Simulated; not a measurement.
**BaMoS2N, from a guessed structure to a relaxed one**

Symmetry: P4/mmm, No. 123, tetragonal system. Conventional cell: a = 4.959 Å, b = 4.959 Å, c = 3.906 Å, α = 90.00°, β = 90.00°, γ = 90.00°. Nearest to Ba lie 8 S at 3.16 Å and 4 N at 3.51 Å. Mo has 2 N at 1.95 Å and 4 S at 2.48 Å nearest. S has 2 Mo at 2.48 Å and 4 Ba at 3.16 Å nearest. N has 2 Mo at 1.95 Å and 4 Ba at 3.51 Å nearest. Farther neighbours and most contacts between anions are not listed.

```
method               : DFT, r2SCAN, plane-wave PAW, files of the set soft_1, scalar-relativistic, no spin, cell and ions relaxed at zero pressure; PAW set soft_1
program              : unnamed code
settings             : cutoff 500 eV, 6×6×6 k-mesh, Fermi-Dirac occupations, smearing width 0.05 eV, PAW set soft 1
cost                 : 1 run, 69 s in all on 4 threads of Intel Xeon 6975P-C (Granite Rapids), shared host (the runs of this entry)
notes                : This run has no spin polarisation although its electron count is odd. Spin-orbit coupling is left out, which can matter for elements this heavy. The runs have no spin, and magnetism wasn’t tested.
space group, relaxed : P4/mmm
conventional cell    : a = 4.959, b = 4.959, c = 3.906 Å; α = 90.0°, β = 90.0°, γ = 90.0°
volume per atom      : 19.21 Å³ (guess 21.91)
```

BaMoS2N relaxes to P4/mmm with a = 4.959, b = 4.959 and c = 3.906 Å. The guessed volume was 14 % too large.

[Logs are printed without paths, hosts, clocks, repeated set-up lines and the standing remarks that a program may print on its own settings, such as how far it seeks lower states.]

[Hosts, paths, dates, database ids (printed as entryN), source tags and the programs' standing remarks are cut or masked in the printed files.]
